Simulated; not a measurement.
# Calculated records

```json
{"subject": "TiGe (model cell, started as rocksalt type): the cell at rest", "lattice_ang": [[0.0, 2.5968, 2.5968], [2.5968, 0.0, 2.5968], [2.5968, 2.5968, 0.0]], "atoms": [["Ti", 0.0, 0.0, 0.0], ["Ge", 0.5, 0.5, 0.5]], "method": "DFT PBE, scalar-relativistic, plane waves, PAW", "program": "unnamed code", "settings_of_one_run": "cutoff 420 eV, 12×12×12 k-mesh, Methfessel-Paxton occupations, smearing width 0.15 eV", "cost": "3 runs, 7.6 s in all on 4 threads of Arm Neoverse V1, shared host (the runs of this entry)", "notes": "The structure was built from a prototype and need not be the compound’s stable phase. The starting cell was built on a prototype and not taken from a measurement, so the phase need not exist.", "results": {"space_group_after_relaxation_within_0p01_a": "Fm-3m", "lattice_constant_a": "5.194 Å", "lattice_constant_b": "5.194 Å", "lattice_constant_c": "5.194 Å", "volume_per_atom": "17.5 Å³"}}
```

[Logs are printed without paths, hosts, clocks, repeated set-up lines and the standing remarks that a program may print on its own settings, such as how far it seeks lower states.]

[Hosts, paths, dates, database ids (printed as entryN), source tags and the programs' standing remarks are cut or masked in the printed files.]
